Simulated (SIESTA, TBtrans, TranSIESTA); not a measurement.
# Pd chain with one bond drawn out by 2.0 Å: electron transport, part 4 of 4

Wanted: T(E) and the current-voltage curve of Pd chain with one bond drawn out by 2.0 Å. The current runs along the third cell vector; the first and last atoms are layers of the leads.

SIESTA 5.4.2, TranSIESTA 5.4.2 and TBtrans 5.4.2; PBEsol, numerical atomic orbitals (DZP), PseudoDojo norm-conserving files converted to PSML; Green functions with half-infinite leads (the session's first sound run).

So far. Step 10 (Transmission and current under bias, bias 0.4 V): The current is 5.14 μA for both spins, so I/V is 0.166 G0. TBtrans prints one spin, half of that. Step 11 (Self-consistent junction under bias, bias 0.7 V): The open region is not held to a fixed charge; it ends 0.016 electron under neutrality, which is small.

In doubt: a PseudoDojo file used here is known to give poor structures and forces, which bears on pressures, cells, forces and phonons.

### 12. Side by side

Results by setting:

| bias (V) | excess charge of the open region (e) |
| --- | --- |
| 0.1 | -0.0148 |
| 0.2 | -0.0146 |
| 0.4 | -0.0151 |
| 0.7 | -0.0156 |

The runs together. The potential energy less that at 0 V by z:

| z (Å) | 0.1 (eV) | 0.2 (eV) | 0.4 (eV) | 0.7 (eV) |
| --- | --- | --- | --- | --- |
| 0 | 0.0500 | 0.100 | 0.200 | 0.350 |
| 1 | 0.0490 | 0.0980 | 0.196 | 0.344 |
| 2 | 0.0480 | 0.0961 | 0.192 | 0.337 |
| 3 | 0.0471 | 0.0943 | 0.189 | 0.331 |
| 4 | 0.0464 | 0.0930 | 0.186 | 0.326 |
| 5 | 0.0461 | 0.0923 | 0.185 | 0.324 |
| 6 | 0.0468 | 0.0938 | 0.187 | 0.328 |
| 7 | 0.0473 | 0.0950 | 0.189 | 0.331 |
| 8 | 0.0470 | 0.0951 | 0.189 | 0.331 |
| 9 | 0.0452 | 0.0930 | 0.187 | 0.331 |
| 10 | 0.0515 | 0.105 | 0.210 | 0.371 |
| 11 | 0.0546 | 0.110 | 0.218 | 0.383 |
| 12 | 0.0444 | 0.0880 | 0.176 | 0.314 |
| 13 | 0.0162 | 0.0305 | 0.0607 | 0.112 |
| 14 | -0.0188 | -0.0398 | -0.0806 | -0.137 |
| 15 | -0.0452 | -0.0907 | -0.182 | -0.318 |
| 16 | -0.0539 | -0.106 | -0.214 | -0.376 |
| 17 | -0.0509 | -0.102 | -0.208 | -0.367 |
| 18 | -0.0439 | -0.0892 | -0.190 | -0.346 |
| 19 | -0.0462 | -0.0927 | -0.190 | -0.336 |
| 20 | -0.0475 | -0.0942 | -0.190 | -0.332 |
| 21 | -0.0474 | -0.0941 | -0.190 | -0.332 |
| 22 | -0.0465 | -0.0924 | -0.187 | -0.328 |
| 23 | -0.0468 | -0.0933 | -0.188 | -0.330 |
| 24 | -0.0475 | -0.0948 | -0.191 | -0.334 |
| 25 | -0.0484 | -0.0967 | -0.194 | -0.340 |
| 26 | -0.0494 | -0.0987 | -0.198 | -0.346 |

### 13. Transmission and current under bias, bias 0.7 V

This step: PBEsol, numerical atomic orbitals (DZP), PseudoDojo norm-conserving files converted to PSML; open system by non-equilibrium Green functions (TBtrans 5.4.2).

TBT.fdf reads:

```
TS.Voltage 0.7 eV
%block TBT.k
  1 0 0 0.0
  0 1 0 0.0
  0 0 1 0.0
%endblock TBT.k
%block TBT.Contour.line
  from -2.0125 eV to 2.0125 eV
  delta 0.025 eV
  method mid-rule
%endblock TBT.Contour.line
TBT.T.Bulk true
TBT.DOS.Gf true
TBT.T.Eig 3
TBT.Elecs.Eta 0.0001 eV
TBT.DOS.A true
TBT.Current.Orb true
%include DEV.fdf
```

The run is started by

```sh
OMP_NUM_THREADS=1 mpirun -n 2 tbtrans TBT.fdf > main.tbt0.7.out
```

Log:

```text
[set-up: chosen lines alone; mixer, timer, moment and ruler lines and repeats of a warning are left out throughout]
                           *  WELCOME TO TBtrans  *
reinit: Reading from file TBT.fdf
reinit: System Label: DEV
tbt: Number of transport k-points = 1
tbt: Electronic temperature (reference)             =  300.0000 K
tbt: Voltage                                        =    0.7000 Volts
tbt:           >> Electrodes <<
tbt: >> Left
tbt:   Chemical shift                               =    0.350000 eV
tbt:   Electronic temperature                       =  300.000000 K
[...]
tbt:   Chemical shift                               =   -0.350000 eV
tbt:   Electronic temperature                       =  300.000000 K
tbt:   Electrode self-energy imaginary Eta          =  0.1000E-03 eV
ts:              >> TBtrans contour <<
 Left principal cell is perfect!
 Right principal cell is perfect!
Region (4): [A]-device
  [ 4 -- 7 ]
  [ 1 -- 3 ]
  [ 4 -- 5 ]
  [ 8 -- 10 ]
  [ 6 -- 7 ]
Region (3): [TRI] device region
tbt: [memory] sum of electrode and sparse: 694.211 kB
tbt: Estimated file size of DEV.TBT.nc: 2.329 MB
[...]
Currents (ensure entire Fermi function window):
Left -> Right, V [V] / I [A]: 0.700000     V / 0.376498E-05 A
Left -> Right, V [V] / P [W]: 0.700000     V / -.104963E-05 W
```

Wall time 2.5 s (2 MPI ranks of Arm Neoverse V1, shared host); peak memory 0.2 GiB.

One spin; bias 0.7 V. The transmission by energy, zero at the mean Fermi level:

```csv
energy (eV),transmission
-2.000,0.00737
-1.900,0.00811
-1.800,0.00885
-1.700,0.00960
-1.600,0.0103
-1.500,0.0111
-1.400,0.0118
-1.300,0.0125
-1.200,0.0132
-1.100,0.0137
-1.000,0.0146
-0.900,0.0172
-0.800,0.0262
-0.700,0.0352
-0.600,0.0451
-0.500,0.0555
-0.400,0.0648
-0.300,0.0753
-0.200,0.0736
-0.100,0.116
0.000,0.141
0.100,0.164
0.200,0.186
0.300,0.206
0.400,0.227
0.500,0.193
0.600,0.216
0.700,0.236
0.800,0.256
0.900,0.275
1.000,0.294
1.100,0.313
1.200,0.332
1.300,0.352
1.400,0.372
1.500,0.393
1.600,0.414
1.700,0.436
1.800,0.458
1.900,0.481
2.000,0.505
```

The current is 7.53 μA for both spins, so I/V is 0.139 G0. TBtrans prints one spin, half of that. By hand: Landauer's sum over the window from -0.35 to 0.35 eV: T at five even points is 0.0702, 0.0897, 0.141, 0.181, 0.217, Simpson's rule gives a mean of 0.138, and I ≈ 77.48 µS × 0.138 × 0.7 V = 7.47 μA, with sharp Fermi edges.

### 14. Comparing the runs

Results by setting:

```csv
bias (V),"current (A, both spins)"
0.1,1.69e-6
0.2,3.02e-6
0.4,5.14e-6
0.7,7.53e-6
```

The runs together. Table of transmission by energy, zero at the mean Fermi level:

| energy (eV) | 0.1 | 0.2 | 0.4 | 0.7 |
| --- | --- | --- | --- | --- |
| -2.0000 | 0.00777 | 0.00776 | 0.00765 | 0.00737 |
| -1.7500 | 0.00970 | 0.00968 | 0.00956 | 0.00922 |
| -1.5000 | 0.0116 | 0.0116 | 0.0115 | 0.0111 |
| -1.2500 | 0.0135 | 0.0134 | 0.0133 | 0.0129 |
| -1.0000 | 0.0152 | 0.0152 | 0.0153 | 0.0146 |
| -0.7500 | 0.0171 | 0.0169 | 0.0190 | 0.0306 |
| -0.5000 | 0.0398 | 0.0380 | 0.0449 | 0.0555 |
| -0.2500 | 0.130 | 0.129 | 0.124 | 0.0790 |
| 0.0000 | 0.225 | 0.221 | 0.149 | 0.141 |
| 0.0500 | 0.239 | 0.164 | 0.161 | 0.153 |
| 0.2500 | 0.157 | 0.155 | 0.206 | 0.197 |
| 0.5000 | 0.203 | 0.203 | 0.201 | 0.193 |
| 0.7500 | 0.246 | 0.247 | 0.247 | 0.246 |
| 1.0000 | 0.291 | 0.291 | 0.292 | 0.294 |
| 1.2500 | 0.338 | 0.339 | 0.340 | 0.342 |
| 1.5000 | 0.389 | 0.389 | 0.391 | 0.393 |
| 1.7500 | 0.444 | 0.444 | 0.445 | 0.447 |
| 2.0000 | 0.502 | 0.504 | 0.503 | 0.505 |

### 15. The I-V curve, case first run

This step: PBEsol, numerical atomic orbitals (DZP), PseudoDojo norm-conserving files converted to PSML; open system by non-equilibrium Green functions (SIESTA post-processed).

The currents of all voltages are gathered, beside the estimate that a fixed zero-bias T(E) would give.

Table of current through one cell, both spins by bias:

| bias (V) | self-consistent (μA) | from the zero-bias transmission (μA) |
| --- | --- | --- |
| 0.000 | 0 | 0 |
| 0.100 | 1.69 | 1.72 |
| 0.200 | 3.02 | 3.37 |
| 0.400 | 5.14 | 6.08 |
| 0.700 | 7.53 | 9.38 |

### 16. The junction at zero bias: basis = "SZP"

This step: PBEsol, numerical atomic orbitals (SZP), PseudoDojo norm-conserving files converted to PSML; open system by non-equilibrium Green functions (TranSIESTA 5.4.2).

Changed here: basis SZP. A smaller basis is cheaper as a rule and a larger one more complete; the conductance shows what that is worth. The electrode was run again at this level first.

DEV.fdf reads:

```
SystemLabel DEV
NumberOfAtoms 10
NumberOfSpecies 1
%block ChemicalSpeciesLabel
  1 46 Pd
%endblock ChemicalSpeciesLabel
LatticeConstant 1.0 Ang
%block LatticeVectors
  9.000000 0.000000 0.000000
  0.000000 9.000000 0.000000
  0.000000 0.000000 27.000000
%endblock LatticeVectors
AtomicCoordinatesFormat Ang
%block AtomicCoordinatesAndAtomicSpecies
  4.500000 4.500000 1.250000 1
  4.500000 4.500000 3.750000 1
  4.500000 4.500000 6.250000 1
  4.500000 4.500000 8.750000 1
  4.500000 4.500000 11.250000 1
  4.500000 4.500000 15.750000 1
  4.500000 4.500000 18.250000 1
  4.500000 4.500000 20.750000 1
  4.500000 4.500000 23.250000 1
  4.500000 4.500000 25.750000 1
%endblock AtomicCoordinatesAndAtomicSpecies
XC.Functional GGA
XC.Authors PBEsol
PAO.BasisSize SZP
PAO.EnergyShift 0.01 Ry
PAO.SplitNorm 0.15
Mesh.Cutoff 300 Ry
ElectronicTemperature 300 K
Spin non-polarized
MaxSCFIterations 200
SCF.MustConverge true
SCF.DM.Tolerance 0.002
SCF.H.Tolerance 0.03 eV
TS.SCF.DM.Tolerance 0.0001
TS.SCF.H.Tolerance 2.205e-04 Ry
SCF.Mixer.Method Pulay
SCF.Mixer.Weight 0.1
SCF.Mixer.History 10
WriteMullikenPop 1
%block kgrid.MonkhorstPack
  1 0 0 0.0
  0 1 0 0.0
  0 0 6 0.0
%endblock kgrid.MonkhorstPack
%block TS.Elecs
  Left
  Right
%endblock TS.Elecs
%block TS.Elec.Left
  HS ELEC.TSHS
  DM-init bulk
  chemical-potential Left
  semi-inf-direction -A3
  electrode-position 1
  bulk true
  Eta 0.0001 eV
  Out-of-core true
  tbt.Out-of-core false
%endblock TS.Elec.Left
%block TS.Elec.Right
  HS ELEC.TSHS
  DM-init bulk
  chemical-potential Right
  semi-inf-direction +A3
  electrode-position end -1
  bulk true
  Eta 0.0001 eV
  Out-of-core true
  tbt.Out-of-core false
%endblock TS.Elec.Right
%block TS.ChemPots
  Left
  Right
%endblock TS.ChemPots
%block TS.ChemPot.Left
  mu V/2
  contour.eq
    begin
      C-Left
      T-Left
    end
%endblock TS.ChemPot.Left
%block TS.Contour.C-Left
  part circle
  from -110.0 eV + V/2 to -10 kT + V/2
  points 40
  method g-legendre
%endblock TS.Contour.C-Left
%block TS.Contour.T-Left
  part tail
  from prev to inf
  points 10
  method g-fermi
%endblock TS.Contour.T-Left
%block TS.ChemPot.Right
  mu -V/2
  contour.eq
    begin
      C-Right
      T-Right
    end
%endblock TS.ChemPot.Right
%block TS.Contour.C-Right
  part circle
  from -110.0 eV - V/2 to -10 kT - V/2
  points 40
  method g-legendre
%endblock TS.Contour.C-Right
%block TS.Contour.T-Right
  part tail
  from prev to inf
  points 10
  method g-fermi
%endblock TS.Contour.T-Right
TS.Elecs.Neglect.Principal true
TS.Contours.Eq.Pole 2.5 eV
%block TS.Contours.nEq
  neq
%endblock TS.Contours.nEq
%block TS.Contour.nEq.neq
  part line
  from -|V|/2 - 5 kT to |V|/2 + 5 kT
  delta 0.02 eV
  method mid-rule
%endblock TS.Contour.nEq.neq
SaveElectrostaticPotential true
DM.UseSaveDM true
SolutionMethod transiesta
TS.Voltage 0 eV
TS.SCF.dQ.Converge false
TS.Contours.nEq.Eta 0.005 eV
```

The run is started by

```sh
OMP_NUM_THREADS=1 mpirun -n 2 siesta DEV.fdf > main.v0.scf0.out
```

Log:

```text
[...]
initatomlists: Number of atoms, orbitals, and projectors:     10   130   180
siesta: k-grid: Number of k-points = 4
ts: Voltage                                         =    0.0000 Volts
Attempting to read DM, EDM from TSDE file... Failed...
Attempting to read DM from file... Failed...
InitMesh: MESH = 96 x 96 x 288 = 2654208
[...]
iscf     Eharris(eV)        E_KS(eV)     FreeEng(eV)     dDmax    Ef(eV) dHmax(eV)
[...]
ts-scf:   12   -44247.048997   -44246.740057   -44246.740057  0.006960 -5.015651  0.123419
[...]
ts-q:    71.427    53.551     0.489    53.551     0.489 -0.448E-01
ts-scf:   15   -44246.671322   -44246.672981   -44246.672981  0.000056 -5.015651  0.000755
[...]
SCF Convergence by DM+H criterion
max |DM_out - DM_in|         :     0.0000562624
max |H_out - H_in|      (eV) :     0.0007550131
     Q(TS) - Q(dev)          :    -0.0448319680
SCF cycle converged after 15 iterations
Total charge                  [Q]  :    179.95517
Excess charge                [dQ]  : -4.48320E-02
siesta:         Total =  -36646.224784
siesta:         Fermi =      -5.015651
dhscf: Vacuum level (max, mean) =   -0.018314   -0.260980 eV
Job completed
```

The job ended after 49 s (2 MPI ranks; peak memory 0.68 GiB).

This step gave:

- orbitals: 130
- excess charge of the open region: -0.0448 e

The open region is not held to a fixed charge; it ends 0.045 electron under neutrality, which can shift levels.

### 17. Transmission at zero bias: basis = "SZP"

This step: PBEsol, numerical atomic orbitals (SZP), PseudoDojo norm-conserving files converted to PSML; open system by non-equilibrium Green functions (TBtrans 5.4.2).

Edit TBT.fdf of step 13 so:

```diff
@@ -1,2 +1,2 @@
-TS.Voltage 0.7 eV
+TS.Voltage 0 eV
 %block TBT.k
```

The run is started by

```sh
OMP_NUM_THREADS=1 mpirun -n 2 tbtrans TBT.fdf > main.v0.tbt0.out
```

Log:

```text
[set-up: chosen lines alone; mixer, timer, moment and ruler lines and repeats of a warning are left out throughout]
                           *  WELCOME TO TBtrans  *
reinit: Reading from file TBT.fdf
reinit: System Label: DEV
tbt: Number of transport k-points = 1
tbt: Electronic temperature (reference)             =  300.0000 K
tbt: No applied bias
tbt:           >> Electrodes <<
tbt: >> Left
tbt:   Chemical shift                               =    0.000000 eV
tbt:   Electronic temperature                       =  300.000000 K
[...]
tbt:   Chemical shift                               =    0.000000 eV
tbt:   Electronic temperature                       =  300.000000 K
tbt:   Electrode self-energy imaginary Eta          =  0.1000E-03 eV
ts:              >> TBtrans contour <<
 Left principal cell is perfect!
 Right principal cell is perfect!
Region (4): [A]-device
  [ 4 -- 7 ]
  [ 1 -- 3 ]
  [ 4 -- 5 ]
  [ 8 -- 10 ]
  [ 6 -- 7 ]
Region (3): [TRI] device region
tbt: [memory] sum of electrode and sparse: 329.078 kB
tbt: Estimated file size of DEV.TBT.nc: 1.183 MB
[...]
Currents (ensure entire Fermi function window):
Left -> Right, V [V] / I [A]:  0.00000     V /  0.00000     A
Left -> Right, V [V] / P [W]:  0.00000     V /  0.00000     W
```

Wall time 1.3 s (2 MPI ranks); peak memory 0.2 GiB.

Numbers from this step:

- transmission at the Fermi level: 0.2213
- conductance: 0.2165 G₀
- thermopower: -8.611 μV/K

One spin. The transmission by energy, zero at the Fermi level:

| energy (eV) | transmission |
| --- | --- |
| -2.000 | 0.00918 |
| -1.900 | 0.00993 |
| -1.800 | 0.0107 |
| -1.700 | 0.0114 |
| -1.600 | 0.0122 |
| -1.500 | 0.0129 |
| -1.400 | 0.0136 |
| -1.300 | 0.0143 |
| -1.200 | 0.0149 |
| -1.100 | 0.0156 |
| -1.000 | 0.0162 |
| -0.900 | 0.0168 |
| -0.800 | 0.0166 |
| -0.700 | 0.0177 |
| -0.600 | 0.0185 |
| -0.500 | 0.0196 |
| -0.400 | 0.0219 |
| -0.300 | 0.0724 |
| -0.200 | 0.123 |
| -0.100 | 0.172 |
| 0.000 | 0.221 |
| 0.075 | 0.248 |
| 0.100 | 0.182 |
| 0.200 | 0.134 |
| 0.300 | 0.150 |
| 0.400 | 0.165 |
| 0.500 | 0.180 |
| 0.600 | 0.195 |
| 0.700 | 0.211 |
| 0.800 | 0.227 |
| 0.900 | 0.244 |
| 1.000 | 0.261 |
| 1.100 | 0.279 |
| 1.200 | 0.298 |
| 1.300 | 0.318 |
| 1.400 | 0.338 |
| 1.500 | 0.359 |
| 1.600 | 0.381 |
| 1.700 | 0.403 |
| 1.800 | 0.426 |
| 1.900 | 0.450 |
| 2.000 | 0.476 |

The conductance is 0.216 G0, 3.0 % under that of the case first run. The largest eigenchannels at the Fermi level pass 0.20, 0.011 and 0.011. The thermopower is negative, since T(E) rises through the Fermi level.

### 18. The I-V curve, case basis SZP

This step: PBEsol, numerical atomic orbitals (SZP), PseudoDojo norm-conserving files converted to PSML; open system by non-equilibrium Green functions (SIESTA post-processed).

Table of current through one cell, both spins by bias:

```csv
bias (V),self-consistent (μA),from the zero-bias transmission (μA)
0.0000,0,0
0.1000,1.58,1.66
0.2000,2.72,3.16
```

### 19. What came out

| Quantity | Value |
| --- | --- |
| conductance, first run | 0.223 G₀ |
| conductance, basis SZP | 0.216 G₀ |
| current at 0.7 V, first run | 7.53 μA |
| current at 0.2 V, basis SZP | 2.72 μA |

What this shows: The junction conducts 0.223 G0 at zero bias and carries 7.53 μA at 0.7 V. In the case first run the junction passes 5.6 % of what the lead's channels allow. At 0.7 V the self-consistent current is 0.80 times what the zero-bias transmission gives. The geometry stands as built, unrelaxed; at zero bias the first case bears forces up to 0.75 eV/Å on atoms away from the electrode layers. No spin polarisation was allowed, although thin structures of Pd can carry moments. The leads are evenly spaced chains of single atoms, an idealisation: real ones can dimerise or buckle, and some carry moments. Of the session's 20 records, 5 are not shown: repeated electrode runs and relaxations, cycles of the same form as earlier ones, some side tests of settings, or summaries that rest on unsound runs.

[Logs are printed without paths, hosts, clocks, repeated set-up lines and the standing remarks that a program may print on its own settings, such as how far it seeks lower states.]

[Hosts, paths, dates, database ids (printed as entryN), source tags and the programs' standing remarks are cut or masked in the printed files.]

[The hand estimate by Mott's formula is printed only where it lies within 25 % of the full integral.]
